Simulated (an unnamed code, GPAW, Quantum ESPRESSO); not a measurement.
# PdCoO2: valence-band photoemission, part 5 of 8

Aim: the valence spectrum of PdCoO2 from He I to hard X-rays, and which orbitals make each feature. Spin–orbit coupling is left out of the bands throughout.

unnamed code, Quantum ESPRESSO 7.5 and GPAW 26.7.0; DFT, LDA, plane-wave PAW, default files, scalar-relativistic (the session's first sound run).

So far. Step 4 (With PBEsol): No moment survives the cycle: this start ends non-magnetic. Step 5 (Quantum ESPRESSO: self-consistent run): The run ends at a pressure of -14.43 GPa, with forces up to 0.52 eV/Å.

### 7. Projected DOS and spectra

Level of this step: DFT, LDA, plane waves, ultrasoft GBRV pseudopotentials, scalar-relativistic (Quantum ESPRESSO).

projwfc.x splits the states by atom and shell, which the spectra need, since each shell has its own cross section.

projwfc.in

```
&projwfc
  prefix = 'pes'
  outdir = './tmp'
  filpdos = 'pes'
  ngauss = 0
  degauss = 0.00735
  DeltaE = 0.05
  Emin = -16.27
  Emax = 25.73
/
```

The run is started by

```console
$ OMP_NUM_THREADS=1 mpirun -n 4 projwfc.x -nk 4 -in projwfc.in > projwfc.out
```

Output:

```text
[banner, memory and clock lines left out]
Program PROJWFC v.7.5 starts

          URL

     ./tmp/pes.save/

     IMPORTANT: XC functional enforced from input :
     Exchange-correlation= PZ
                           (   1   1   0   0   0   0   0)
     Any further DFT definition will be discarded
     Please, verify this is what you really want

     G-vector sticks info

     Check: negative core charge=   -0.000022

     negative rho (up, down):  3.823E-02 3.823E-02

     Gaussian broadening (read from input): ngauss,degauss=   0    0.007350

     Calling projwave ....

  Problem Sizes
  natomwfc =           33
  nbnd     =           35
  nkstot   =          834
  npwx     =         1245
  nkb      =           62

     Atomic states used for projection
     (read from pseudopotential files):

     state #   1: atom   1 (Pd ), wfc  1 (l=1 m= 1)
     state #   2: atom   1 (Pd ), wfc  1 (l=1 m= 2)
     state #   3: atom   1 (Pd ), wfc  1 (l=1 m= 3)
     state #   4: atom   1 (Pd ), wfc  2 (l=2 m= 1)
     state #   5: atom   1 (Pd ), wfc  2 (l=2 m= 2)
     state #   6: atom   1 (Pd ), wfc  2 (l=2 m= 3)
     state #   7: atom   1 (Pd ), wfc  2 (l=2 m= 4)
     state #   8: atom   1 (Pd ), wfc  2 (l=2 m= 5)
     state #   9: atom   1 (Pd ), wfc  3 (l=0 m= 1)
     state #  10: atom   1 (Pd ), wfc  4 (l=1 m= 1)
     state #  11: atom   1 (Pd ), wfc  4 (l=1 m= 2)
     state #  12: atom   1 (Pd ), wfc  4 (l=1 m= 3)
     state #  13: atom   2 (Co ), wfc  1 (l=0 m= 1)
     state #  14: atom   2 (Co ), wfc  2 (l=1 m= 1)
     state #  15: atom   2 (Co ), wfc  2 (l=1 m= 2)
     state #  16: atom   2 (Co ), wfc  2 (l=1 m= 3)
     state #  17: atom   2 (Co ), wfc  3 (l=2 m= 1)
     state #  18: atom   2 (Co ), wfc  3 (l=2 m= 2)
     state #  19: atom   2 (Co ), wfc  3 (l=2 m= 3)
     state #  20: atom   2 (Co ), wfc  3 (l=2 m= 4)
     state #  21: atom   2 (Co ), wfc  3 (l=2 m= 5)
     state #  22: atom   2 (Co ), wfc  4 (l=0 m= 1)
     state #  23: atom   2 (Co ), wfc  5 (l=1 m= 1)
     state #  24: atom   2 (Co ), wfc  5 (l=1 m= 2)
     state #  25: atom   2 (Co ), wfc  5 (l=1 m= 3)
     state #  26: atom   3 (O  ), wfc  1 (l=0 m= 1)
     state #  27: atom   3 (O  ), wfc  2 (l=1 m= 1)
     state #  28: atom   3 (O  ), wfc  2 (l=1 m= 2)
     state #  29: atom   3 (O  ), wfc  2 (l=1 m= 3)
     state #  30: atom   4 (O  ), wfc  1 (l=0 m= 1)
     state #  31: atom   4 (O  ), wfc  2 (l=1 m= 1)
     state #  32: atom   4 (O  ), wfc  2 (l=1 m= 2)
     state #  33: atom   4 (O  ), wfc  2 (l=1 m= 3)

 k =   0.0000000000  0.0000000000  0.0000000000
==== e(   1) =   -80.97835 eV ====
     psi = 0.985*[#  13]+0.004*[#  27]+0.004*[#  31]+0.003*[#   9]+0.002*[#  22]

    |psi|^2 = 1.000
==== e(   2) =   -44.67857 eV ====
     psi = 0.495*[#  15]+0.495*[#  16]+0.004*[#  24]+0.004*[#  25]
    |psi|^2 = 1.000
==== e(   3) =   -44.67857 eV ====
     psi = 0.495*[#  15]+0.495*[#  16]+0.004*[#  24]+0.004*[#  25]
    |psi|^2 = 1.000
==== e(   4) =   -44.64192 eV ====
     psi = 0.992*[#  14]+0.006*[#  10]
    |psi|^2 = 1.000
==== e(   5) =   -36.80374 eV ====
     psi = 0.986*[#   1]+0.007*[#  23]+0.002*[#  10]+0.002*[#  27]+0.002*[#  31]

    |psi|^2 = 1.000
==== e(   6) =   -36.12632 eV ====
     psi = 0.486*[#   2]+0.486*[#   3]+0.014*[#  11]+0.014*[#  12]
    |psi|^2 = 1.000
==== e(   7) =   -36.12632 eV ====
     psi = 0.486*[#   2]+0.486*[#   3]+0.014*[#  11]+0.014*[#  12]
    |psi|^2 = 1.000
==== e(   8) =    -6.93426 eV ====
     psi = 0.314*[#  26]+0.314*[#  30]+0.266*[#  22]+0.064*[#   9]+0.024*[#   4]
          +0.007*[#  13]+0.004*[#  27]+0.004*[#  31]+0.003*[#  17]
    |psi|^2 = 0.999
==== e(   9) =    -5.01629 eV ====
     psi = 0.356*[#  26]+0.356*[#  30]+0.179*[#  23]+0.098*[#  10]+0.005*[#   1]
          +0.004*[#  14]
    |psi|^2 = 0.999
==== e(  10) =     5.09134 eV ====
     psi = 0.312*[#  27]+0.312*[#  31]+0.109*[#   4]+0.108*[#  17]+0.107*[#   9]
          +0.042*[#  22]+0.003*[#  13]+0.003*[#  26]+0.003*[#  30]
    |psi|^2 = 0.999
==== e(  11) =     7.64650 eV ====
     psi = 0.151*[#  20]+0.151*[#  21]+0.140*[#  28]+0.140*[#  29]+0.140*[#  32]
          +0.140*[#  33]+0.053*[#  18]+0.053*[#  19]+0.016*[#   5]+0.016*[#   6]

    |psi|^2 = 0.998
==== e(  12) =     7.64650 eV ====
     psi = 0.151*[#  20]+0.151*[#  21]+0.140*[#  28]+0.140*[#  29]+0.140*[#  32]
          +0.140*[#  33]+0.053*[#  18]+0.053*[#  19]+0.016*[#   5]+0.016*[#   6]

    |psi|^2 = 0.998
==== e(  13) =     8.55598 eV ====
     psi = 0.567*[#   4]+0.416*[#   9]+0.009*[#  17]+0.003*[#  26]+0.003*[#  30]
          +0.001*[#  22]
    |psi|^2 = 1.000
==== e(  14) =     9.73745 eV ====
     psi = 0.425*[#  27]+0.425*[#  31]+0.107*[#  10]+0.015*[#  26]+0.015*[#  30]
          +0.006*[#   1]+0.003*[#  23]
    |psi|^2 = 0.997
==== e(  15) =    10.90030 eV ====
     psi = 0.245*[#  28]+0.245*[#  29]+0.245*[#  32]+0.245*[#  33]+0.008*[#  24]
          +0.008*[#  25]
    |psi|^2 = 0.998
==== e(  16) =    10.90030 eV ====
     psi = 0.245*[#  28]+0.245*[#  29]+0.245*[#  32]+0.245*[#  33]+0.008*[#  24]
          +0.008*[#  25]
    |psi|^2 = 0.998
[...]
psi = 0.495*[#   7]+0.495*[#   8]+0.003*[#  18]+0.003*[#  19]+0.001*[#  20]
          +0.001*[#  21]
[...]
psi = 0.495*[#   7]+0.495*[#   8]+0.003*[#  18]+0.003*[#  19]+0.001*[#  20]
          +0.001*[#  21]
[...]
psi = 0.249*[#   5]+0.249*[#   6]+0.153*[#  20]+0.153*[#  21]+0.094*[#  18]
          +0.094*[#  19]+0.002*[#   7]+0.002*[#   8]
[...]
psi = 0.249*[#   5]+0.249*[#   6]+0.153*[#  20]+0.153*[#  21]+0.094*[#  18]
          +0.094*[#  19]+0.002*[#   7]+0.002*[#   8]
[...]
psi = 0.263*[#  18]+0.263*[#  19]+0.205*[#   5]+0.205*[#   6]+0.028*[#  20]
          +0.028*[#  21]+0.003*[#   7]+0.003*[#   8]
[...]
+0.028*[#  21]+0.003*[#   7]+0.003*[#   8]
[...]
+0.015*[#  22]+0.003*[#  26]+0.003*[#  30]
[...]
+0.109*[#  33]+0.085*[#  18]+0.085*[#  19]+0.030*[#   5]+0.030*[#   6]

[...]
+0.109*[#  33]+0.085*[#  18]+0.085*[#  19]+0.030*[#   5]+0.030*[#   6]

[...]
+0.075*[#  31]+0.061*[#  22]+0.031*[#  17]+0.004*[#  13]
[...]
+0.061*[#  31]+0.003*[#  14]+0.001*[#   1]
[...]
+0.045*[#   9]+0.012*[#   4]+0.008*[#  17]
[...]
+0.007*[#  31]+0.002*[#  14]+0.001*[#   1]
[...]
+0.002*[#  12]+0.002*[#  28]+0.002*[#  29]+0.002*[#  32]+0.002*[#  33]

[...]
+0.005*[#  25]+0.005*[#  13]+0.001*[#  18]+0.001*[#  19]
[...]
+0.002*[#  21]+0.002*[#  22]+0.002*[#  14]
[...]
+0.002*[#  26]+0.002*[#  30]+0.001*[#   9]+0.001*[#  17]
[...]
+0.002*[#  23]+0.001*[#  17]
[...]
+0.002*[#   9]+0.001*[#  26]+0.001*[#  30]
[...]
k =   0.0000000000 -0.4704696642  0.0648301256
[...]
psi = 0.497*[#  15]+0.497*[#  16]+0.001*[#  22]
[...]
psi = 0.496*[#  15]+0.496*[#  16]+0.003*[#  24]+0.003*[#  25]
[...]
psi = 0.994*[#  14]+0.004*[#  10]
[...]
psi = 0.988*[#   1]+0.005*[#  23]+0.002*[#  27]+0.002*[#  31]
[...]
psi = 0.496*[#   2]+0.496*[#   3]+0.007*[#   9]
[...]
psi = 0.489*[#   2]+0.489*[#   3]+0.011*[#  11]+0.011*[#  12]
[...]
+0.002*[#  32]+0.002*[#  33]
[...]
+0.005*[#  24]+0.005*[#  25]
[...]
+0.002*[#  22]+0.001*[#  10]
[...]
k =   0.0000000000 -0.6272928856  0.0864401675
[...]
psi = 0.497*[#  15]+0.497*[#  16]+0.001*[#  22]
[...]
psi = 0.496*[#  15]+0.496*[#  16]+0.003*[#  24]+0.003*[#  25]
[...]
psi = 0.995*[#  14]+0.002*[#  10]
[...]
psi = 0.989*[#   1]+0.004*[#  23]+0.003*[#  27]+0.003*[#  31]
[...]
psi = 0.496*[#   2]+0.496*[#   3]+0.006*[#   9]
[...]
psi = 0.490*[#   2]+0.490*[#   3]+0.009*[#  11]+0.009*[#  12]
[...]
k =   0.0000000000 -0.7841161070  0.1080502094
[...]
psi = 0.496*[#  15]+0.496*[#  16]+0.001*[#  27]+0.001*[#  31]
[...]
psi = 0.995*[#  14]+0.001*[#  10]
[...]
k =   0.0000000000 -0.9409393284  0.1296602513
[...]
psi = 0.995*[#  14]
[...]
k =   0.0000000000 -1.0977625498  0.1512702932
[...]
psi = 0.995*[#  14]
[...]
psi = 0.499*[#   7]+0.499*[#   8]
[...]
k =  -0.0000000000  1.2545857712 -0.1728803350
[...]
psi = 0.995*[#  14]
[...]
psi = 0.500*[#   7]+0.500*[#   8]
[...]
psi = 0.021*[#  10]+0.006*[#  22]+0.002*[#  17]
[...]
k =  -0.1358128936 -0.0784116107  0.0432200837
[...]
psi = 0.992*[#  14]+0.006*[#  10]
[...]
k =  -0.1358128936 -0.2352348321  0.0648301256
[...]
psi = 0.496*[#  15]+0.496*[#  16]+0.003*[#  24]+0.003*[#  25]
[...]
psi = 0.993*[#  14]+0.005*[#  10]
[...]
psi = 0.487*[#   2]+0.487*[#   3]+0.013*[#  11]+0.013*[#  12]
[...]
+0.004*[#  24]+0.004*[#  25]+0.004*[#  10]
[...]
+0.009*[#  28]+0.009*[#  29]+0.009*[#  32]+0.009*[#  3
[... cut ...]

[...]
k =  -0.1358128936  1.9602902675  0.1512702930
[...]
psi = 0.496*[#  15]+0.496*[#  16]+0.002*[#  10]
[...]
psi = 0.496*[#  15]+0.496*[#  16]+0.003*[#  24]+0.003*[#  25]
[...]
psi = 0.995*[#  14]
[...]
psi = 0.990*[#   1]+0.003*[#  27]+0.003*[#  31]
[...]
psi = 0.496*[#   2]+0.496*[#   3]+0.006*[#   9]+0.001*[#  23]
[...]
psi = 0.490*[#   2]+0.490*[#   3]+0.009*[#  11]+0.009*[#  12]
[...]
+0.005*[#  21]+0.002*[#  24]+0.002*[#  25]+0.002*[#  14]
[...]
+0.003*[#  30]+0.002*[#  27]+0.002*[#  31]+0.001*[#  22]
[...]
+0.002*[#  13]
[...]
+0.002*[#   6]
[...]
+0.010*[#  20]+0.010*[#  21]
[...]
+0.005*[#  30]+0.002*[#  24]+0.002*[#  25]
[...]
+0.002*[#  30]
[...]
+0.001*[#  30]+0.001*[#  10]
[...]
+0.003*[#  26]+0.003*[#  30]+0.002*[#   7]+0.002*[#   8]
[...]
+0.001*[#  30]+0.001*[#  31]
[...]
+0.002*[#   4]+0.002*[#  10]
[...]
+0.004*[#  19]+0.002*[#  24]+0.002*[#  25]
[...]
+0.002*[#  19]+0.001*[#  27]+0.001*[#  31]
[...]
+0.002*[#  24]+0.002*[#  25]+0.001*[#  27]+0.001*[#  31]
[...]
+0.002*[#   1]
[...]
+0.002*[#   3]
[...]
+0.001*[#  26]+0.001*[#  30]+0.001*[#  11]+0.001*[#  12]
[...]
+0.003*[#  32]+0.003*[#  33]+0.001*[#   2]+0.001*[#   3]
[...]
+0.003*[#  16]+0.003*[#  22]+0.001*[#  23]
[...]
+0.003*[#  23]
[...]
k =   1.9013805105  1.0977625498 -0.2161004188
[...]
+0.003*[#  31]+0.001*[#  22]
[...]
psi = 0.496*[#  15]+0.496*[#  16]+0.003*[#  24]+0.003*[#  25]
[...]
psi = 0.995*[#  14]
[...]
psi = 0.990*[#   1]+0.003*[#  27]+0.003*[#  31]+0.002*[#  10]
[...]
psi = 0.487*[#   2]+0.487*[#   3]+0.012*[#  11]+0.012*[#  12]
[...]
+0.003*[#  17]
[...]
+0.002*[#  10]+0.002*[#  20]+0.002*[#  21]
[...]
+0.001*[#  13]
[...]
psi = 0.151*[#  27]+0.151*[#  31]+0.095*[#  20]+0.095*[#  21]+0.071*[#  28]
[...]
+0.004*[#  25]+0.002*[#  22]
    |psi|^2 = 0.998
==== e(  12) =     7.83773 eV ====
     psi = 0.144*[#  20]+0.144*[#  21]+0.144*[#  28]+0.144*[#  29]+0.144*[#  32]
[...]
+0.001*[#   5]+0.001*[#   6]
    |psi|^2 = 0.998
==== e(  13) =     8.47542 eV ====
     psi = 0.456*[#   4]+0.118*[#  27]+0.118*[#  31]+0.048*[#  28]+0.048*[#  29]
          +0.048*[#  32]+0.048*[#  33]+0.024*[#  20]+0.024*[#  21]+0.019*[#  23]
          +0.008*[#   9]+0.007*[#  18]+0.007*[#  19]+0.005*[#  11]+0.005*[#  12]
          +0.004*[#  26]+0.004*[#  30]+0.002*[#  17]+0.001*[#  10]
    |psi|^2 = 0.999
==== e(  14) =     9.25423 eV ====
     psi = 0.318*[#   9]+0.187*[#   4]+0.070*[#  11]+0.070*[#  12]+0.058*[#  27]
          +0.058*[#  31]+0.029*[#  28]+0.029*[#  29]+0.029*[#  32]+0.029*[#  33]
          +0.024*[#  20]+0.024*[#  21]+0.013*[#  26]+0.013*[#  30]+0.009*[#  23]
          +0.009*[#  18]+0.009*[#  19]+0.008*[#   7]+0.008*[#   8]
    |psi|^2 = 0.999
==== e(  15) =     9.43072 eV ====
     psi = 0.164*[#  28]+0.164*[#  29]+0.164*[#  32]+0.164*[#  33]+0.103*[#   5]
          +0.103*[#   6]+0.029*[#  18]+0.029*[#  19]+0.017*[#  10]+0.014*[#  22]
          +0.011*[#  26]+0.011*[#  30]+0.009*[#  17]+0.003*[#  20]+0.003*[#  21]
          +0.003*[#  24]+0.003*[#  25]+0.001*[#  13]
    |psi|^2 = 0.998
==== e(  16) =     9.99856 eV ====
     psi = 0.172*[#  28]+0.172*[#  29]+0.172*[#  32]+0.172*[#  33]+0.105*[#   5]
          +0.105*[#   6]+0.031*[#  18]+0.031*[#  19]+0.012*[#  20]+0.012*[#  21]
          +0.008*[#  24]+0.008*[#  25]
    |psi|^2 = 0.999
==== e(  17) =    10.99646 eV ====
     psi = 0.489*[#   7]+0.489*[#   8]+0.004*[#   4]+0.004*[#   9]+0.004*[#  11]
          +0.004*[#  12]+0.001*[#  20]+0.001*[#  21]
    |psi|^2 = 1.000
==== e(  18) =    11.42177 eV ====
     psi = 0.499*[#   7]+0.499*[#   8]
    |psi|^2 = 1.000
==== e(  19) =    12.03929 eV ====
     psi = 0.243*[#  18]+0.243*[#  19]+0.144*[#   5]+0.144*[#   6]+0.103*[#  20]
          +0.103*[#  21]+0.002*[#  28]+0.002*[#  29]+0.002*[#  32]+0.002*[#  33]
          +0.001*[#  27]+0.001*[#
```

This step gave:

```
share of occupied states in no projected shell : 0.0015 of the occupied states in the window
DOS at the Fermi level                         : 0.3981 states/eV/cell
```

This run's widths, added to any smearing of the DOS itself: Gaussian 0.1 eV, Lorentzian 0.1 eV plus 0.05 an eV of depth. Intensity against binding energy, zero at the Fermi level; values in % of the maximum within 13 eV:

```tsv
binding energy (eV)	21.2 eV	150 eV	1486.7 eV	5950 eV	9251.7 eV
-1	1.59	0.779	1.05	1.02	1.09
0	7.25	4.27	5.69	5.47	5.81
1	73.5	80.4	64.9	52.2	53.0
2	88.6	17.3	83.1	85.8	86.7
3	41.2	5.02	32.7	34.9	36.1
4	74.4	10.6	31.4	35.2	39.1
5	92.1	17.1	19.3	21.7	25.8
6	90.2	22.8	14.0	13.6	16.1
7	70.5	14.5	9.98	11.8	15.2
8	42.9	8.23	6.85	9.76	13.8
9	5.90	1.23	1.13	1.56	2.14
10	2.25	0.528	0.563	0.800	1.07
11	1.27	0.349	0.424	0.657	0.896
12	-	0.284	0.388	0.662	0.923
13	-	0.271	0.411	0.764	1.09
14	-	0.301	0.496	0.988	1.43
15	-	0.392	0.685	1.44	2.10
16	-	0.615	1.12	2.42	3.56
17	-	1.26	2.35	5.18	7.64
18	-	4.36	8.12	18.0	26.6
19	-	14.4	27.2	60.5	89.4
20	-	5.82	11.4	26.6	40.1
21	-	1.86	3.67	8.66	13.2
22	-	0.713	1.38	3.16	4.75
```

Spectra as before, but with a recipe of its own (widths, and in some runs the light), which changes peak heights and what is resolved: Gaussian 0.1 eV, Lorentzian 0.1 eV plus 0.05 times the binding energy, linear light, analyser at 0°, Fermi edge at 77 K; some photon energies differ too.

(Continued in part 6 of 8.)

[Logs are printed without paths, hosts, clocks, repeated set-up lines and the standing remarks that a program may print on its own settings, such as how far it seeks lower states.]

[Hosts, paths, dates, database ids (printed as entryN), source tags and the programs' standing remarks are cut or masked in the printed files.]

[Maps of the electrostatic potential energy from the unnamed code leave out the sawtooth potential of an applied field or a dipole correction, so their vacuum need not be flat; work functions include it.]

[Peak lists hold at most the 14 tallest peaks of each spectrum; further lines can be left out.]
